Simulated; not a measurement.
Computed results, one entry a study.

```
! title: Simulated STM of Au(110)-(1x2)-Si, longbridge site
! method: plane-wave DFT, r2SCAN, built-in PAW; Tersoff-Hamann images (and 1 further level or step)
! program: unnamed code
! settings of one run: cutoff 500 eV, 8×20×1 k-mesh, Fermi-Dirac occupations, smearing width 0.05 eV, surface Au(110)-(1x2)-Si, longbridge site, biases (-0.3, -1, -2, 0.3, 1, 2) V, heights (2.5, 4) Å
! cost: 4 runs, 20 min in all on 8 threads of Arm Neoverse N1, shared host (the runs of this entry)
! notes: The program’s warnings: xc potential rough in thin density. The in-plane cell was held at the value typed in, not relaxed. Spin-orbit coupling is left out, which matters for the bands of elements this heavy.
! work function: 4.90 eV
! filled states, sample bias -0.3 V, setpoint the mean density at 4 Å: corrugation 1.5 Å, highest over Si
! filled states, sample bias -1 V, setpoint the mean density at 4 Å: corrugation 1.6 Å, highest over Si
! filled states, sample bias -2 V, setpoint the mean density at 4 Å: corrugation 1.6 Å, highest over Si
! empty states, sample bias +0.3 V, setpoint the mean density at 4 Å: corrugation 1.6 Å, highest over Si
! empty states, sample bias +1 V, setpoint the mean density at 4 Å: corrugation 1.5 Å, highest over Si
! empty states, sample bias +2 V, setpoint the mean density at 4 Å: corrugation 1.5 Å, highest over Si
CELL_PARAMETERS angstrom
8.16000 0.00000 0.00000
0.00000 2.88500 0.00000
0.00000 0.00000 24.24760
ATOMIC_POSITIONS crystal
Au 0.00000 0.00000 0.35055
Au 0.50000 0.00000 0.35055
Au 0.25000 0.50000 0.41004
Au 0.75000 0.50000 0.41004
Au 0.99096 0.00000 0.47311
Au 0.50904 0.00000 0.47311
Au 0.25000 0.50000 0.52841
Au 0.75000 0.50000 0.54193
Au 0.00595 0.00000 0.59731
Au 0.49405 0.00000 0.59731
Si 0.25000 0.00000 0.65178
```

[Logs are printed without paths, hosts, clocks, repeated set-up lines and the standing remarks that a program may print on its own settings, such as how far it seeks lower states.]

[Hosts, paths, dates, database ids (printed as entryN), source tags and the programs' standing remarks are cut or masked in the printed files.]
